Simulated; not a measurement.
# Stack of 2H-ZrCl2 under alpha-Al2S3 ferroelectric layer, unshifted in a perpendicular field, part 3 of 4

What dipole does a perpendicular field induce in the stack of 2H-ZrCl2 under alpha-Al2S3 ferroelectric layer, unshifted, and does the gap follow? A positive field points along +c.

Plane-wave DFT, PBE-D3(BJ), built-in PAW (the session's first sound run).

So far, gap along the path (eV): step 3 (single point, field 0, start network) 1.15; step 4 (field 0.1 V/Å) 1.19; step 5 (field -0.1 V/Å) 0.997; step 6 (field 0.5 V/Å) 0.846; step 7 (field -0.3 V/Å) 0.689.

**8. Response, atoms held**

This step: plane-wave DFT, PBE-D3(BJ), built-in PAW; response to a field along the normal, atoms held.

The dipoles give the slope, and the difference of two potentials shows where the field is screened.

Numbers from this step:

```
equivalent conductor thickness p/(ε₀AE) : 11.99 Å
distance between the outer atoms        : 12.34 Å
```

The dipole of the cell by applied field:

```csv
applied field (V/Å),dipole of the cell (e·Å)
-0.300,-0.344
-0.100,-0.204
0.000,-0.134
0.100,-0.0647
0.500,0.216
```

Local field over the applied field, running mean. From the potentials at -0.1 and 0.1 V/Å; running mean over 2.5 Å. The local field over applied field by z:

z (Å), local field over applied field and a bar:
```
      4.5      0.999 ##############################
      5.0      0.998 ##############################
      5.5      0.994 ##############################
      6.0      0.982 #############################
      6.5      0.949 ############################
      7.0      0.871 ##########################
      7.5      0.735 #####################
      8.0      0.569 ################
      8.5      0.401 ###########
      9.0      0.263 ######
      9.5      0.170 ###
     10.0      0.134 ##
     10.5      0.129 ##
     11.0      0.129 ##
     11.5      0.136 ##
     12.0      0.184 ###
     12.5      0.276 ######
     13.0      0.378 ##########
     13.5      0.445 ############
     14.0      0.446 ############
     14.5      0.386 ##########
     15.0      0.277 ######
     15.5      0.188 ####
     16.0      0.156 ###
     16.5      0.151 ##
     17.0      0.147 ##
     17.5      0.137 ##
     18.0      0.104 #
     18.5      0.079 
     19.0      0.082 
     19.5      0.086 
     20.0      0.093 
     20.5      0.112 #
     21.0      0.142 ##
     21.5      0.225 #####
     22.0      0.378 ##########
     22.5      0.558 ################
     23.0      0.731 #####################
     23.5      0.871 ##########################
     24.0      0.950 ############################
     24.5      0.983 #############################
     25.0      0.995 ##############################
     25.5      0.998 ##############################
     26.0      1.000 ##############################
```

Electrons, planar mean, per unit field. The induced electron density by z:

```csv
z (Å),induced electron density (e/Å³ per V/Å)
4.5,3.0e-6
5.0,8.6e-6
5.5,2.5e-5
6.0,7.5e-5
6.5,2.3e-4
7.0,6.6e-4
7.5,0.00175
8.0,0.00340
8.5,0.00264
9.0,0.00117
9.5,-1.9e-4
10.0,-4.3e-4
10.5,3.9e-4
11.0,-2.9e-4
11.5,6.5e-4
12.0,-2.6e-4
12.5,-0.00151
13.0,-0.00290
13.5,-0.00175
14.0,0.00107
14.5,0.00313
15.0,0.00203
15.5,7.6e-4
16.0,-5.4e-4
16.5,-0.00209
17.0,2.8e-4
17.5,0.00183
18.0,6.5e-4
18.5,4.7e-4
19.0,-9.0e-4
19.5,-0.00168
20.0,8.7e-4
20.5,0.00139
21.0,-6.6e-4
21.5,-9.0e-4
22.0,-0.00318
22.5,-0.00338
23.0,-0.00174
23.5,-6.7e-4
24.0,-2.3e-4
24.5,-7.3e-5
25.0,-2.1e-5
25.5,-6.0e-6
26.0,-1.6e-6
```

The smaller of the gaps on the path and on the k-mesh, counted as 0 under 0.03 eV. The gap by applied field:

```csv
applied field (V/Å),gap (eV)
-0.300,0.689
-0.100,0.997
0.000,1.15
0.100,1.19
0.500,0.846
```

By hand: between -0.1 and 0.1 V/Å the dipole changes by 0.1396 e·Å, a slope of 0.6978 e·Å²/V. A perfect conductor of thickness t has p = ε₀AEt, so t = 180.95 × 0.6978 / 10.531 = 11.99 Å (e/ε₀ = 180.95 V·Å, A in Å²).

The induced dipole is that of a conductor 11.99 Å thick.

**9. With spin-orbit coupling, k-mesh 12×12×1**

This step: plane-wave DFT, PBE, fully relativistic PAW with spin-orbit coupling.

Heavy atoms split their bands by spin-orbit coupling, so this run uses fully relativistic files and two-component states.

input.yaml

```yaml
crystal:
  lattice:
    - [3.487081727, 0.0, 0.0]
    - [-1.7435408635, 3.0199013607, 0.0]
    - [0.0, 0.0, 30.342431388]
  atoms:
    - { symbol: Cl, position: [0.3333333333, 0.6666666667, 0.2966143314] }
    - { symbol: Zr, position: [0.0, 0.0, 0.3517689268] }
    - { symbol: Cl, position: [0.3333333333, 0.6666666667, 0.4066971742] }
    - { symbol: S, position: [0.0, 0.0, 0.5089759965] }
    - { symbol: Al, position: [0.3333333333, 0.6666666667, 0.5442528781] }
    - { symbol: S, position: [0.3333333333, 0.6666666667, 0.615692839] }
    - { symbol: Al, position: [0.6666666667, 0.3333333333, 0.6657162577] }
    - { symbol: S, position: [0.0, 0.0, 0.7033856686] }
kpoints:
  mp_grid: { grid: [12, 12, 1] }
  band_path:
    path: [[0, 0, 0], [0.5, 0, 0], [0.33333333, 0.33333333, 0], [0, 0, 0]]
    npoints: 16
hamiltonian:
  xc: pbe
  pseudopotentials: { kind: paw_fr }
magnetization:
  noncollinear: true
  spin_orbit: true
scf:
  occupations: { method: fermi_dirac, width: 0.05 }
  convergence: { dr2_threshold: 1.0e-09 }
efield:
  axis: 3
  dipole_correction: true
  ramp_position: 0.97
  ramp_width: 0.06
  amplitude: 0
output:
  write_potential: true
  write_density: true
  volumetric_format: npy
```

Run with:

```bash
$ dft run input.yaml --threads 4 --pin off --max-ram 6144MiB --backend cpu --events-out ev --progress --plain --runs-dir out
```

Numbers of over 12 decimals in the logs are rounded to 6 here.

The program printed:

```text
[...]
non-collinear run that drives no moment, with spin-orbit: no starting moment large enough to seed its density (crystal.atoms[].spin), no starting occupations that ask for one, no magnetisation constraint and no magnetic field, so the semilocal B_xc is pinned to zero
Crystal: 8 atoms, lattice volume = 319.525 Å³
Basis set: ecut = 420 eV, 6215 PW (Γ)
Bands: 66, of which v1, the nominal top of the filled ones, is band 50 counted from 1 (49 counted from 0)
Symmetry: 6 space group operations + 6 with time reversal
[...]
k-points: 19 of 144 (time reversal used)
Projection manifold: j_resolved (fully-relativistic pseudo-atomic orbitals)
[...]
SCF iter   1: F=—  HF=-10136.292083 eV  |F-HF|=—  |Δ(HF+E_count)|=         —  Δρ=2.88e-2  dr2=4.81e0  dr2_m=0.00e0 (ungated)  ethr=3.10e-3  |M|=0.00e0 ∫|m|=0.00e0 μB  |m|>n=0.0e0 m-floor=0.0e0 τ_xc=0.0e0  β_m=0.30  p=0.000 e·Å  D=1.58e-9 V/Å  ΔV_dip=-0.00 eV  dr2_dipole=2.30e-1  V_vac-E_F(+/−)=5.30/5.30 eV  ⟨swp⟩=10.4  Hψ=7655  notcnv=0  defer=6
[...]
spin=Noncollinear: Resta preconditioning applied to the charge; magnetization (m_x, m_y, m_z) channels mix plain (no charge-response kernel on spin).
SCF iter   2: F=—  HF=-10135.393189 eV  |F-HF|=—  |Δ(HF+E_count)|=   8.99e-1  Δρ=1.90e-2  dr2=1.58e0  dr2_m=0.00e0 (ungated)  ethr=3.10e-3  |M|=0.00e0 ∫|m|=0.00e0 μB  |m|>n=0.0e0 m-floor=0.0e0 τ_xc=0.0e0  β_m=0.49  p=-0.099 e·Å  D=-5.59e-2 V/Å  ΔV_dip=1.70 eV  dr2_dipole=1.28e-2  V_vac-E_F(+/−)=6.29/4.60 eV  ⟨swp⟩=3.3  Hψ=2231  notcnv=0  defer=110
[...]
SCF iter  12: F=-10134.995003 eV  HF=-10134.995003 eV  |F-HF|=1.93e-10  |Δ(HF+E_count)|=  8.46e-10  Δρ=1.95e-7  dr2=4.24e-10  dr2_m=0.00e0 (ungated)  ethr=2.00e-12  |M|=0.00e0 ∫|m|=0.00e0 μB  |m|>n=0.0e0 m-floor=0.0e0 τ_xc=0.0e0  p=-0.134 e·Å  D=-7.61e-2 V/Å  ΔV_dip=2.31 eV  dr2_dipole=2.96e-12  V_vac-E_F(+/−)=5.86/3.55 eV  ⟨swp⟩=3.0  Hψ=2576  notcnv=0
SCF 1 converged in 12 iterations: F = -10134.995003 eV  dr2 = 4.24e-10
[...]
SCF converged after 12 iterations
Magnetization: |M| = 0.0000 μB,  M = (+0.0000, +0.0000, +0.0000) μB
Absolute magnetization: 0.0000 μB (∫|m|)
  site 0: m = (+0.0000, +0.0000, +0.0000) μB, |m| = 0.0000 μB  (R = 1.08 Å)
  site 1: m = (+0.0000, +0.0000, +0.0000) μB, |m| = 0.0000 μB  (R = 1.08 Å)
  site 2: m = (+0.0000, +0.0000, +0.0000) μB, |m| = 0.0000 μB  (R = 1.08 Å)
  site 3: m = (+0.0000, +0.0000, +0.0000) μB, |m| = 0.0000 μB  (R = 0.94 Å)
  site 4: m = (+0.0000, +0.0000, +0.0000) μB, |m| = 0.0000 μB  (R = 0.89 Å)
  site 5: m = (+0.0000, +0.0000, +0.0000) μB, |m| = 0.0000 μB  (R = 0.89 Å)
  site 6: m = (+0.0000, +0.0000, +0.0000) μB, |m| = 0.0000 μB  (R = 0.95 Å)
  site 7: m = (+0.0000, +0.0000, +0.0000) μB, |m| = 0.0000 μB  (R = 0.95 Å)
Free energy (F): -10134.995003 eV
[...]
Internal energy: -10134.995002 eV  (E = F + TS)
E sigma→0 (E₀):  -10134.995003 eV
Entropy (-TS):   -0.000001 eV (-0.000 meV/atom)
Fermi energy:    1.750710 eV
Dipole field:    D = -0.076136 V/Å  (p = -0.134442 e·Å, saw-weighted, corrected)
Work function:   Φ+ = 5.8601 eV   Φ− = 3.5500 eV
[...]
--- Band table (eV; the first three rows and the last of 19) ---
  k-point 0: bands = [... 46 lower, 0.5794, 0.5794, 1.0339, 1.0339, 2.4207, 2.4207, 2.4905, 2.4905, ... 12 higher]
  k-point 1: bands = [... 46 lower, 0.5474, 0.5479, 0.9821, 0.9822, 2.4111, 2.4128, 2.5312, 2.5312, ... 12 higher]
  k-point 2: bands = [... 46 lower, 0.4684, 0.4687, 0.7967, 0.7969, 2.4695, 2.4750, 2.7354, 2.7361, ... 12 higher]
  k-point 18: bands = [... 46 lower, 0.0335, 0.0434, 1.1875, 1.2367, 2.7706, 2.7786, 3.0447, 3.0487, ... 12 higher]
```

It took 1.9 min on 4 threads of Arm Neoverse V1, shared host; peak memory 2.3 GiB.

This step gave:

| Property | Result |
| --- | --- |
| dipole along the normal | -0.1344 e·Å |
| gap along the path | 1.125 eV |
| smallest direct gap along the path | 1.387 eV |
| ionisation energy, upper face | 6.374 eV |
| ionisation energy, lower face | 4.064 eV |
| gap, the smaller of path and mesh | 1.125 eV |

Electronic bands along the path, in eV, zero at the Fermi level of the run, which the smearing sets inside the gap:

```csv
point,band 47,band 48,band 49,band 50,band 51,band 52,band 53,band 54
Γ,-1.17,-1.17,-0.72,-0.72,0.67,0.67,0.74,0.74
halfway,-1.44,-1.44,-1.20,-1.20,0.98,0.99,1.35,1.35
M,-1.79,-1.79,-1.44,-1.44,0.61,0.61,1.49,1.49
halfway,-1.83,-1.81,-1.07,-1.04,1.10,1.10,1.76,1.78
K,-1.72,-1.71,-0.56,-0.51,1.02,1.03,1.29,1.30
halfway,-1.92,-1.91,-1.19,-1.17,0.80,0.84,1.62,1.66
Γ,-1.17,-1.17,-0.72,-0.72,0.67,0.67,0.74,0.74
```

The gap is 1.13 eV, with the valence edge 6.37 eV and the conduction edge 5.25 eV under the upper vacuum level.

**10. With spin-orbit coupling, k-mesh 12×12×1, field 0.1 V/Å**

The same in a field along the normal.

Edit input.yaml of step 9 so:

```diff
@@ -16,5 +16,3 @@
   mp_grid: { grid: [12, 12, 1] }
-  band_path:
-    path: [[0, 0, 0], [0.5, 0, 0], [0.33333333, 0.33333333, 0], [0, 0, 0]]
-    npoints: 16
+  band_path: { path: [[0, 0, 0], [0.12, 0, 0]], npoints: 24 }
 hamiltonian:
@@ -31,5 +29,5 @@
   dipole_correction: true
-  ramp_position: 0.97
-  ramp_width: 0.06
-  amplitude: 0
+  ramp_position: 0.9588
+  ramp_width: 0.0834
+  amplitude: 0.1
 output:
```

The program printed:

```text
[...]
Crystal: 8 atoms, lattice volume = 319.525 Å³
Basis set: ecut = 420 eV, 6215 PW (Γ)
Bands: 66, of which v1, the nominal top of the filled ones, is band 50 counted from 1 (49 counted from 0)
Symmetry: 6 space group operations + 6 with time reversal
[...]
k-points: 19 of 144 (time reversal used)
[...]
k-point 0: bands = [... 46 lower, 0.6847, 0.6847, 0.9391, 0.9391, 2.3252, 2.3252, 2.3951, 2.3951, ... 12 higher]
  k-point 1: bands = [... 46 lower, 0.6507, 0.6512, 0.8870, 0.8873, 2.3152, 2.3174, 2.4358, 2.4358, ... 12 higher]
  k-point 2: bands = [... 46 lower, 0.5694, 0.5697, 0.7014, 0.7017, 2.3720, 2.3791, 2.6398, 2.6408, ... 12 higher]
  k-point 18: bands = [... 46 lower, 0.1397, 0.1494, 1.0923, 1.1415, 2.8323, 2.8412, 2.9494, 2.9543, ... 12 higher]
[key lines of the parts left out:]
SCF converged after 12 iterations
Magnetization: |M| = 0.0000 μB,  M = (+0.0000, +0.0000, +0.0000) μB
Free energy (F): -10134.985048 eV
Fermi energy:    1.664389 eV
Dipole field:    D = -0.036620 V/Å  (p = -0.064664 e·Å, saw-weighted, corrected)
```

The job ended after 90 s (4 threads; peak memory 2.3 GiB).

Numbers from this step:

| Item | Value |
| --- | --- |
| dipole along the normal | -0.06466 e·Å |
| gap along the path | 1.375 eV |
| smallest direct gap along the path | 1.386 eV |
| gap, the smaller of path and mesh | 1.150 eV |

The dipole is -0.0647 e·Å, and the gap 1.150 eV.

**11. Spin splitting near the zone centre**

This step: plane-wave DFT, PBE, fully relativistic PAW with spin-orbit coupling; spin splitting near the zone centre.

Levels that meet at the zone centre are followed outwards; a split that grows in proportion to k gives the Rashba parameter as ΔE/2k.

This step gave:

| Item | Value |
| --- | --- |
| largest split over 2k that stays linear in k | 0.02724 eV Å |

Groups of levels that meet at the zone centre and whose split, tested at two k, grows in proportion to k or stays under 1 meV; groups that fail this test are left out. Spin splitting, by row:

```csv
level at the first point (eV from the Fermi level),states,split at k = 0.031 1/A (eV),split over 2k (eV Å)
-1.6,2,0,0
-1.041,2,0.0017,0.02724
-0.9797,2,2.00e-4,0
-0.7253,2,2.00e-4,0
0.6608,2,0,0
0.7307,2,2.00e-4,0
1.384,2,1.00e-4,0
1.534,2,1.00e-4,0
1.907,2,0.0017,0.02724
```

(Continued in part 4 of 4.)

[Logs are printed without paths, hosts, clocks, repeated set-up lines and the standing remarks that a program may print on its own settings, such as how far it seeks lower states.]

[Hosts, paths, dates, database ids (printed as entryN), source tags and the programs' standing remarks are cut or masked in the printed files.]

[Maps of the electrostatic potential energy from the program leave out the sawtooth potential of an applied field or a dipole correction, so their vacuum need not be flat; planar profiles and work functions include it.]
